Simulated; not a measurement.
# Gate voltage at the highest density: 1T-BiTeI under honeycomb InAs, AA'

A layer charged from one gate needs a voltage that grows with the carrier density; the slope is e over the total capacitance.

Set-up. Plane waves with PAW datasets (the program's set soft_2), PBE-D3(BJ); isolated slab, charged sheet 5 Å from the outer atoms behind model barriers, atoms held, Fermi-Dirac smearing of 0.05 eV. The voltage is that of the gate against the layer's Fermi level, from the uncharged case, which has a gap of 1.11 eV.

| run | added electrons (10¹³ per cm²) | gate voltage (V) |
| --- | --- | --- |
| run 1 | −1.00 | −1.20 |
| run 2 | −2.00 | −1.92 |
| run 3 | −4.00 | −3.32 |
| run 4 | −7.00 | −5.42 |
| run 5 | −11.00 | ? |

Q: Estimate the withheld value from the rows shown.

A least-squares line through the 4 rows shown has slope 0.7024 and intercept −0.5066; no row lies more than 0.01 V off it. The capacitance is 1.602/0.7024 = 2.28 µF/cm², against 1.77 µF/cm² for plates 5 Å apart in vacuum; it is the larger, as where the added charge has its centre outside the outer atoms (not examined here). The intercept is mostly the shift of the Fermi level from inside the gap to the band edge. At −11.00 it gives 0.7024 × (−11.00) + (−0.5066) = −8.23 V, beyond the rows fitted. Rounding and scatter of the rows alone allow about ±0.023 V there.

The run itself gives −8.25 V: a miss of −0.02 V, or 0.2 % of the value. The capacitance falls a little towards the highest density.

**Limits.** The gates are model sheets, not atoms, and low densities sample few k-points. Spin-orbit coupling is left out, which changes the bands of elements this heavy.

Measured cost of this study's runs, whether or not they are used above (PBE-D3(BJ), InBiTeAsI, 5 atoms, cutoff 420 eV), all on 4 threads of Arm Neoverse V1, shared host:

| run | charge | k-mesh | wall time |
| --- | --- | --- | --- |
| cell relaxation | 0 | 12×12×1 | 2.6 min |
| SCF, bands and DOS | 0 | 48×48×1 | 6.2 min |
| SCF | +0.01637 | 48×48×1 | 6.4 min |
| SCF | +0.03274 | 48×48×1 | 6.2 min |
| SCF | +0.065479 | 48×48×1 | 6.4 min |
| SCF | +0.114589 | 48×48×1 | 6.5 min |
| SCF | +0.180068 | 48×48×1 | 6.4 min |
| SCF, bands and DOS | -0.03274 | 48×48×1 | 7 min |
| SCF, bands and DOS | -0.098219 | 48×48×1 | 7 min |
